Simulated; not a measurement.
# GeSe2 (model cell, started as fluorite): a soft mode frozen in, part 2 of 3

Which phase does GeSe2 (model cell, started as fluorite) fall into along its unstable mode, and how much energy does it gain?

DFT PBE, scalar-relativistic, plane waves, PAW; PAW set soft_1.

So far, highest frequency on the path or at a solved wavevector (cm⁻¹): step 2 (response at finite wavevector) 104. Also lowest frequency on the path (cm⁻¹): step 2 -121.

The structure was built from a prototype and need not be the compound's stable phase.

**4. The mode frozen in, largest atomic shift 0.6 Å**

The atoms are moved along the unstable eigenvector, the largest shift by 0.6 Å, with the cell fixed.

input.yaml reads:

```yaml
crystal:
  lattice:
    - [0.0, 0.0, -6.5992960877]
    - [6.5992960877, 0.0, 0.0]
    - [3.2996480438, -6.5992960877, -3.2996480438]
  atoms:
    - { symbol: Ge, position: [0.25, 0.75, 0.5] }
    - { symbol: Ge, position: [0.75, 0.25, 0.5] }
    - { symbol: Ge, position: [0.0, 0.0, 0.0] }
    - { symbol: Ge, position: [0.5, 0.5, 0.0] }
    - { symbol: Se, position: [0.625, 0.7159187877, 0.25] }
    - { symbol: Se, position: [0.125, 0.0340812123, 0.25] }
    - { symbol: Se, position: [0.2840812123, 0.875, 0.75] }
    - { symbol: Se, position: [0.9659187877, 0.375, 0.75] }
    - { symbol: Se, position: [0.4659187877, 0.375, 0.75] }
    - { symbol: Se, position: [0.7840812123, 0.875, 0.75] }
    - { symbol: Se, position: [0.125, 0.5340812123, 0.25] }
    - { symbol: Se, position: [0.625, 0.2159187877, 0.25] }
kpoints:
  mp_grid: { grid: [6, 6, 6] }
hamiltonian:
  xc: pbe
  pseudopotentials: { kind: paw, paw: { folder: soft_1 } }
scf:
  occupations: { method: methfessel_paxton, width: 0.2 }
output:
  forces: true
  stress: true
  eigenvalues: true
```

Launch:

```bash
$ dft run input.yaml --threads 4 --pin off --max-ram 10240MiB --backend cpu --events-out ev --progress --plain --runs-dir out
```

Numbers of over 12 decimals in the logs are rounded to 6 here.

The program printed:

```text
[...]
Crystal: 12 atoms, lattice volume = 287.404 Å³
Basis set: ecut = 420 eV, 5647 PW (Γ), exchange–correlation on 90×90×120 points (8 copies of the dense FFT grid, shifted against one another)
Bands: 111, of which v1, the nominal top of the filled ones, is band 92 counted from 1 (91 counted from 0)
Symmetry: 16 space group operations
[...]
k-points: 30 of 216
[...]
k-point 0: bands = [... 88 lower, 7.1489, 7.6826, 7.8199, 8.0106, 8.0106, 8.3268, 9.3537, 9.3537, ... 15 higher]
  k-point 1: bands = [... 88 lower, 7.3998, 7.4372, 7.5838, 8.0557, 8.0557, 8.4738, 9.5913, 9.5944, ... 15 higher]
  k-point 2: bands = [... 88 lower, 7.2425, 7.8674, 7.8674, 8.1319, 8.1319, 8.5602, 8.6566, 9.1995, ... 15 higher]
  k-point 29: bands = [... 88 lower, 6.4334, 6.4334, 7.2851, 7.2851, 8.0628, 8.0628, 8.4083, 8.4083, ... 15 higher]
[key lines of the parts left out:]
SCF converged after 8 iterations
Free energy (F): -60930.796488 eV
Fermi energy:    7.770599 eV
P = ⅓ Tr σ = 1.2256 GPa (12.256 kbar)
```

Run time: 13 s. Hardware: 4 threads of Arm Neoverse V2, shared host; peak memory 1.4 GiB.

Numbers from this step:

```yaml
pressure: 1.226 GPa
energy_from_the_undistorted_cell: -108.6 meV/atom
```

The energy, extrapolated to zero smearing, is -108.64 meV/atom against the undistorted cell.

The run ends at a pressure of 1.23 GPa, with forces up to 0.051 eV/Å.

**5. Energy along the mode, all amplitudes (two of the runs are shown above)**

An imaginary frequency means negative curvature, so the energy should fall and then rise again as anharmonic terms take over.

This step gave:

* depth at the lowest point sampled: 108.6 meV/atom
* largest atomic shift at that point: 0.6 Å

Energy from the parent against largest atomic shift:

```
largest atomic shift (Å)  energy from the parent (meV/atom)
                   0.000                                  0
                   0.040                              -1.64
                   0.080                              -6.39
                   0.140                              -18.2
                   0.220                              -39.2
                   0.320                              -68.5
                   0.450                              -98.7
                   0.600                               -109
```

Displacement at unit largest shift by atom:

```
atom  x (Å)  y (Å)  z (Å)  size
 Ge1   0.00   0.00   0.00  0.00
 Ge2   0.00   0.00   0.00  0.00
 Ge3   0.00   0.00   0.00  0.00
 Ge4   0.00   0.00   0.00  0.00
 Se5   1.00   0.00   0.00  1.00
 Se6  -1.00   0.00   0.00  1.00
 Se7   0.00   0.00   1.00  1.00
 Se8   0.00   0.00  -1.00  1.00
 Se9   0.00   0.00  -1.00  1.00
Se10   0.00   0.00   1.00  1.00
Se11  -1.00   0.00   0.00  1.00
Se12   1.00   0.00   0.00  1.00
```

The lowest of the steps tried is the last one, at 0.6 Å, 109 meV/atom below the parent; the bottom of the well need not coincide with a step.

**6. Relaxation from the frozen mode**

Starting from the lowest point found, all atoms and the cell are let go, so that strain and other modes of the same symmetry can join in.

input.yaml, as its differences from that of step 4:

```diff
@@ -29 +29,10 @@
   eigenvalues: true
+  write_density: true
+  write_potential: true
+  elf: true
+  volumetric_format: npy
+relax:
+  adjacent_minimum: "off"
+  f_tol: 0.002
+  max_steps: 120
+  cell: { stress_tol: 0.03 }
```

The program printed:

```text
[...]
Crystal: 12 atoms, lattice volume = 287.404 Å³
Basis set: ecut = 420 eV, 5647 PW (Γ), exchange–correlation on 90×90×120 points (8 copies of the dense FFT grid, shifted against one another)
Bands: 111, of which v1, the nominal top of the filled ones, is band 92 counted from 1 (91 counted from 0)
Symmetry: 16 space group operations
[...]
k-points: 30 of 216
[...]
SCF iter   1: F=—  HF=-60931.865264 eV  |F-HF|=—  |Δ(HF+E_count)|=         —  Δρ=3.17e-2  dr2=3.20e0  ethr=3.10e-3  ⟨swp⟩=5.7  Hψ=11804  notcnv=0
[...]
SCF iter   8: F=-60930.796488 eV  HF=-60930.796488 eV  |F-HF|=8.86e-9  |Δ(HF+E_count)|=   5.62e-8  S|Δr|=    0.00e0  Δρ=2.69e-6  dr2=1.66e-8  ethr=5.43e-11  ⟨swp⟩=14.3  Hψ=31248  notcnv=0
SCF 1 converged in 8 iterations: F = -60930.796488 eV  dr2 = 1.66e-8
[...]
relax step   1: F+E_penalty+E_count = -60930.79648755 eV  Δ(F+E_penalty+E_count) = +0.000e0 eV  max|allowed force component| = 5.106e-2 eV/Å  Δτ_max = 0.0000 Å  P = +1.226 GPa  Ω = 287.404 Å³  (8 SCF iters, dr2 threshold 1.00e-7 eV, accepted)
Crystal: 12 atoms, lattice volume = 305.121 Å³
Basis set: ecut = 420 eV, 6001 PW (Γ), exchange–correlation on 90×90×120 points (8 copies of the dense FFT grid, shifted against one another)
[...]
SCF iter   6: F=-60931.187967 eV  HF=-60931.187967 eV  |F-HF|=1.95e-7  |Δ(HF+E_count)|=   1.06e-6  S|Δr|=    0.00e0  Δρ=1.30e-5  dr2=5.09e-7  ethr=6.52e-10  ⟨swp⟩=14.0  Hψ=35845  notcnv=0
SCF 2 converged in 6 iterations: F = -60931.187967 eV  dr2 = 5.09e-7
[...]
relax step   2: F+E_penalty+E_count = -60931.18796729 eV  Δ(F+E_penalty+E_count) = -3.915e-1 eV  max|allowed force component| = 8.817e-2 eV/Å  Δτ_max = 0.0434 Å  P = -0.901 GPa  Ω = 305.121 Å³  energy of the carried Pulay correction = -1.965e-3 eV  (6 SCF iters, dr2 threshold 1.20e-6 eV, accepted)
Crystal: 12 atoms, lattice volume = 301.509 Å³
Basis set: ecut = 420 eV, 5873 PW (Γ), exchange–correlation on 90×90×120 points (8 copies of the dense FFT grid, shifted against one another)
[...]
SCF iter   6: F=-60931.649976 eV  HF=-60931.649976 eV  |F-HF|=1.93e-8  |Δ(HF+E_count)|=   6.15e-7  S|Δr|=    0.00e0  Δρ=6.15e-6  dr2=6.94e-8  ethr=6.52e-10  ⟨swp⟩=14.7  Hψ=37012  notcnv=0
SCF 3 converged in 6 iterations: F = -60931.649976 eV  dr2 = 6.94e-8
[...]
relax step   3: F+E_penalty+E_count = -60931.64997564 eV  Δ(F+E_penalty+E_count) = -4.620e-1 eV  max|allowed force component| = 1.094e-1 eV/Å  Δτ_max = 0.0327 Å  P = -0.065 GPa  Ω = 301.509 Å³  energy of the carried Pulay correction = -1.574e-3 eV  (6 SCF iters, dr2 threshold 1.20e-6 eV, accepted)
[... from here on, the SCF cycles and remarks between the steps are left out ...]
relax step   4: F+E_penalty+E_count = -60932.00085072 eV  Δ(F+E_penalty+E_count) = -3.509e-1 eV  max|allowed force component| = 1.160e-1 eV/Å  Δτ_max = 0.0408 Å  P = +0.822 GPa  Ω = 299.141 Å³  energy of the carried Pulay correction = -1.315e-3 eV  (6 SCF iters, dr2 threshold 1.20e-6 eV, accepted)
relax step   5: F+E_penalty+E_count = -60932.18333738 eV  Δ(F+E_penalty+E_count) = -1.825e-1 eV  max|allowed force component| = 9.570e-2 eV/Å  Δτ_max = 0.0323 Å  P = -0.913 GPa  Ω = 313.875 Å³  energy of the carried Pulay correction = -2.893e-3 eV  (6 SCF iters, dr2 threshold 1.20e-6 eV, accepted)
relax step   6: F+E_penalty+E_count = -60932.20842808 eV  Δ(F+E_penalty+E_count) = -2.509e-2 eV  max|allowed force component| = 4.265e-2 eV/Å  Δτ_max = 0.1960 Å  P = +1.368 GPa  Ω = 296.521 Å³  energy of the carried Pulay correction = -1.026e-3 eV  (6 SCF iters, dr2 threshold 1.20e-6 eV, accepted)
relax step   7: F+E_penalty+E_count = -60932.00388081 eV  Δ(F+E_penalty+E_count) = +2.045e-1 eV  max|allowed force component| = 1.323e-1 eV/Å  Δτ_max = 0.1401 Å  P = +2.997 GPa  Ω = 286.195 Å³  energy of the carried Pulay correction = +1.385e-4 eV  (6 SCF iters, dr2 threshold 1.20e-6 eV, rejected (line search))
relax step   8: F+E_penalty+E_count = -60932.20259037 eV  Δ(F+E_penalty+E_count) = +5.838e-3 eV  max|allowed force component| = 1.422e-1 eV/Å  Δτ_max = 0.0356 Å  P = -0.562 GPa  Ω = 305.267 Å³  energy of the carried Pulay correction = -1.980e-3 eV  (10 SCF iters, rejected (line search))
relax step   9: F+E_penalty+E_count = -60932.23506683 eV  Δ(F+E_penalty+E_count) = -2.664e-2 eV  max|allowed force component| = 4.304e-2 eV/Å  Δτ_max = 0.0028 Å  P = +0.869 GPa  Ω = 298.662 Å³  energy of the carried Pulay correction = -1.262e-3 eV  (9 SCF iters, accepted)
relax step  10: F+E_penalty+E_count = -60932.26164113 eV  Δ(F+E_penalty+E_count) = -2.657e-2 eV  max|allowed force component| = 1.461e-2 eV/Å  Δτ_max = 0.0577 Å  P = +0.044 GPa  Ω = 304.510 Å³  energy of the carried Pulay correction = -1.899e-3 eV  (6 SCF iters, dr2 threshold 1.20e-6 eV, accepted)
relax step  11: F+E_penalty+E_count = -60932.25998270 eV  Δ(F+E_penalty+E_count) = +1.658e-3 eV  max|allowed force component| = 2.028e-2 eV/Å  Δτ_max = 0.0242 Å  P = -0.108 GPa  Ω = 303.658 Å³  energy of the carried Pulay correction = -1.807e-3 eV  (6 SCF iters, dr2 threshold 7.72e-8 eV, rejected (line search))
relax step  12: F+E_penalty+E_count = -60932.26270171 eV  Δ(F+E_penalty+E_count) = -1.061e-3 eV  max|allowed force component| = 2.064e-3 eV/Å  Δτ_max = 0.0103 Å  P = +0.002 GPa  Ω = 304.137 Å³  energy of the carried Pulay correction = -1.858e-3 eV  (8 SCF iters, accepted)
relax step  13: F+E_penalty+E_count = -60932.26272993 eV  Δ(F+E_penalty+E_count) = -2.823e-5 eV  max|allowed force component| = 3.448e-4 eV/Å  Δτ_max = 0.0021 Å  P = -0.003 GPa  Ω = 304.113 Å³  energy of the carried Pulay correction = -1.856e-3 eV  (6 SCF iters, dr2 threshold 2.66e-10 eV, accepted)
relax step  14: F+E_penalty+E_count = -60932.29322661 eV  Δ(F+E_penalty+E_count) = -3.050e-2 eV  max|allowed force component| = 3.482e-4 eV/Å  Δτ_max = 0.0000 Å  P = +0.175 GPa  Ω = 304.113 Å³  stress off target by 2.69e-1 GPa  SCF on the basis re-selected at this cell (its energy is not comparable with the rows above)  (8 SCF iters)
relax step  15: F+E_penalty+E_count = -60932.29558343 eV  Δ(F+E_penalty+E_count) = -2.357e-3 eV  max|allowed force component| = 4.146e-3 eV/Å  Δτ_max = 0.0024 Å  P = -0.024 GPa  Ω = 306.050 Å³  energy of the carried Pulay correction = -1.693e-4 eV  (4 SCF iters, dr2 threshold 1.81e-7 eV, accepted)
relax step  16: F+E_penalty+E_count = -60932.29564096 eV  Δ(F+E_penalty+E_count) = -5.753e-5 eV  max|allowed force component| = 2.017e-4 eV/Å  Δτ_max = 0.0027 Å  P = -0.001 GPa  Ω = 306.022 Å³  energy of the carried Pulay correction = -1.668e-4 eV  (6 SCF iters, dr2 threshold 2.78e-9 eV, accepted)
[...]
SCF iter   6: F=-60932.295810 eV  HF=-60932.295810 eV  |F-HF|=5.82e-11  |Δ(HF+E_count)|=  1.96e-10  S|Δr|=    0.00e0  Δρ=7.85e-8  dr2=1.68e-11  ethr=1.00e-12  ⟨swp⟩=5.2  Hψ=16395  notcnv=0
SCF 17 converged in 6 iterations: F = -60932.295810 eV  dr2 = 1.68e-11
relax step  17: F+E_penalty+E_count = -60932.29581009 eV  Δ(F+E_penalty+E_count) = -1.691e-4 eV  max|allowed force component| = 2.130e-4 eV/Å  Δτ_max = 0.0000 Å  P = -0.002 GPa  Ω = 306.022 Å³  stress off target by 4.52e-3 GPa  SCF on the basis re-selected at this cell (its energy is not comparable with the rows above)  (6 SCF iters)
[...]
SCF converged after 6 iterations
[...]
Free energy (F): -60932.295810 eV
[...]
Internal energy: -60932.299817 eV  (E = F + TS)
E sigma→0 (E₀):  -60932.296812 eV
Entropy (-TS):   0.004007 eV (0.334 meV/atom)
Fermi energy:    7.472652 eV
[...]
--- Forces (eV/Å), atoms counted from 1 ---
  atom   1  Ge     0.00000000    -0.00000000     0.00000000
  atom   2  Ge     0.00000000    -0.00000000     0.00000000
  atom   3  Ge    -0.00000000     0.00000000    -0.00000000
  atom   4  Ge    -0.00000000     0.00000000    -0.00000000
  atom   5  Se     0.00021305    -0.00000000    -0.00000000
  atom   6  Se    -0.00021305     0.00000000    -0.00000000
  atom   7  Se     0.00000000     0.00000000     0.00021305
  atom   8  Se     0.00000000    -0.00000000    -0.00021305
  atom   9  Se    -0.00000000    -0.00000000    -0.00021305
  atom  10  Se    -0.00000000     0.00000000     0.00021305
  atom  11  Se    -0.00021305     0.00000000     0.00000000
  atom  12  Se     0.00021305    -0.00000000     0.00000000
  max |Σ_I F_I| component: 1.41e-17 eV/Å
--- Stress (GPa, compression-positive) ---
       -0.000972      -0.000000      -0.000000
       -0.000000      -0.004524       0.000000
       -0.000000       0.000000      -0.000972
  P = ⅓ Tr σ = -0.0022 GPa (-0.022 kbar)
--- Band table (eV; the first three rows and the last of 30) ---
  k-point 0: bands = [... 88 lower, 6.3517, 6.3517, 6.7336, 7.2468, 7.4021, 7.7469, 8.7077, 8.9845, ... 15 higher]
  k-point 1: bands = [... 88 lower, 6.9159, 6.9403, 7.2778, 7.4922, 7.4922, 7.5745, 8.5599, 8.8146, ... 15 higher]
  k-point 2: bands = [... 88 lower, 6.2089, 6.2903, 7.1061, 7.7518, 7.9849, 8.2984, 8.4225, 8.5152, ... 15 higher]
  k-point 29: bands = [... 88 lower, 6.6495, 6.6495, 7.0982, 7.0982, 7.7200, 7.7200, 9.1881, 9.1881, ... 15 higher]
--- Relaxed structure (15 steps of the walk, 12 accepted, 2 SCFs on fresh bases) ---
  F+E_penalty+E_count = -60932.29581009 eV   max|allowed force component| = 2.130e-4 eV/Å   (the final SCF, on the basis selected at the relaxed cell)
  cell:  # Å, volume = 306.0217 Å³
    - [-5.265437627887807e-17, -2.8593342201235354e-11, -7.547834]
    - [7.547834, -2.8593407978270267e-11, 5.265437627912725e-17]
    - [3.773917, -5.371649, -3.773917]
  atoms:
    - { symbol: Ge, position: [0.250000, 0.75, 0.500000] }
    - { symbol: Ge, position: [0.75, 0.250000, 0.500000] }
    - { symbol: Ge, position: [2.628649257312967e-19, 4.381082095526364e-19, 0] }
    - { symbol: Ge, position: [0.500000, 0.5, 0] }
    - { symbol: Se, position: [0.625000, 0.684109, 0.25] }
    - { symbol: Se, position: [0.125000, 0.065891, 0.250000] }
    - { symbol: Se, position: [0.315891, 0.875000, 0.750000] }
    - { symbol: Se, position: [0.934109, 0.375, 0.750000] }
    - { symbol: Se, position: [0.434109, 0.375000, 0.750000] }
    - { symbol: Se, position: [0.815891, 0.875000, 0.750000] }
    - { symbol: Se, position: [0.125000, 0.565891, 0.250000] }
    - { symbol: Se, position: [0.625, 0.184109, 0.25] }
```

Elapsed: 5.6 min, on 4 threads; peak memory 1.4 GiB.

Relaxation path:

```
step  energy less that of the first step (eV)  largest force component (eV/Å)  pressure (GPa)  volume (Å³)
   1                                   0.0000                          0.0511            1.23       287.40
   2                                  -0.3915                          0.0882           -0.90       305.12
   3                                  -0.8535                          0.1094           -0.07       301.51
   4                                  -1.2044                          0.1160            0.82       299.14
   5                                  -1.3868                          0.0957           -0.91       313.87
   6                                  -1.4119                          0.0427            1.37       296.52
   7                                  -1.2074                          0.1323            3.00       286.20
   8                                  -1.4061                          0.1422           -0.56       305.27
   9                                  -1.4386                          0.0430            0.87       298.66
  10                                  -1.4652                          0.0146            0.04       304.51
  11                                  -1.4635                          0.0203           -0.11       303.66
  12                                  -1.4662                          0.0021            0.00       304.14
  13                                  -1.4662                          0.0003            0.00       304.11
 14*                                  -1.4967                          0.0003            0.17       304.11
  15                                  -1.4991                          0.0041           -0.02       306.05
  16                                  -1.4992                          0.0002            0.00       306.02
 17*                                  -1.4993                          0.0002            0.00       306.02
```

Relaxation steps marked * repeat the geometry before them on a plane-wave basis chosen anew for their cell, so energy and pressure can jump there. Relaxation steps 7, 8, 11 were tried and not accepted.

Forces are held to the 16 operations that the run works with; a distortion that breaks them can't arise in this run.

```
     cell as run  before  after   change
           a (Å)   6.599  7.548  +14.4 %
           b (Å)   6.599  7.548  +14.4 %
           c (Å)   8.082  7.572   -6.3 %
           α (°)   65.91  60.11   -8.8 %
           β (°)   65.91  60.11   -8.8 %
volume (Å³/atom)   23.95  25.50   +6.5 %
```

The atoms that moved most (Å, as changes of fractional coordinates times the final cell):

```
atom      dx     dy      dz  length
 Se8   0.000  0.000   0.240   0.240
 Se9   0.000  0.000   0.240   0.240
Se12  -0.240  0.000   0.000   0.240
 Se5  -0.240  0.000   0.000   0.240
 Se6   0.240  0.000   0.000   0.240
Se10   0.000  0.000  -0.240   0.240
 Se7   0.000  0.000  -0.240   0.240
Se11   0.240  0.000   0.000   0.240
```

The relaxed structure:

```xyz
12
Lattice="0.0000 0.0000 -7.5478 7.5478 0.0000 0.0000 3.7739 -5.3716 -3.7739" Properties=species:S:1:pos:R:3 pbc="T T T"
Ge    7.5478   -2.6858   -3.7739
Ge    3.7739   -2.6858   -7.5478
Ge    0.0000    0.0000    0.0000
Ge    3.7739    0.0000   -3.7739
Se    6.1070   -1.3429   -5.6609
Se    1.4408   -1.3429   -1.8870
Se    9.4348   -4.0287   -5.2147
Se    5.6609   -4.0287   -9.8809
Se    5.6609   -4.0287   -6.1070
Se    9.4348   -4.0287   -8.9886
Se    5.2147   -1.3429   -1.8870
Se    2.3331   -1.3429   -5.6609
```

This step gave:

- pressure: -0.002156 GPa
- volume per atom: 25.50 Å³

[end of part 2 of 3]

[Logs are printed without paths, hosts, clocks, repeated set-up lines and the standing remarks that a program may print on its own settings, such as how far it seeks lower states.]

[Hosts, paths, dates, database ids (printed as entryN), source tags and the programs' standing remarks are cut or masked in the printed files.]
